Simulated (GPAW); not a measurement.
Planning a run of GPAW 26.7.0 on CaSe (honeycomb monolayer). The input:

```python
import json
import numpy as np
from gpaw.mpi import world
from gpaw import GPAW

calc = GPAW('gs.gpw').fixed_density(kpts={'size': (9, 9, 1), 'gamma': True},
    nbands=74,
    convergence={'bands': 64},
    txt='nscf.txt')
calc.write('full.gpw', mode='all')
res = {}
kpts = calc.get_ibz_k_points()
res['kpts'] = kpts
res['eigenvalues'] = [calc.get_eigenvalues(kpt=k) for k in range(len(kpts))]
res['n_electrons'] = calc.get_number_of_electrons()

if world.rank == 0:
    with open('result.json', 'w') as f:
        json.dump(res, f, default=lambda x: x.tolist())
```

```sh
mpirun -n 8 gpaw python run.py
```

The stored states that it reads are on a 9×9×1 mesh. The cell holds 2 atoms: 1 Ca and 1 Se. Cell: a = 4.683 Å, b = 4.683 Å, c = 11.400 Å, α = 90.0°, β = 90.0°, γ = 120.0°. Vacuum lies along c.

Question: How long will it take on 8 MPI ranks of Arm Neoverse V1, shared host, and how much memory?

It took 28 s; on shared hardware allow 14 s to 57 s. Peak host memory was 1.4 GiB.

[Paths, hosts, dates, memory and timing lines, banners, echoed tables and standing remarks are left out of the program output.]

[Logs are printed without paths, hosts, clocks, repeated set-up lines and the standing remarks that a program may print on its own settings, such as how far it seeks lower states.]

[Runs of the session that timed out or met a known fault of the program may be left out.]

[Hosts, paths, dates, database ids (printed as entryN), source tags and the programs' standing remarks are cut or masked in the printed files.]
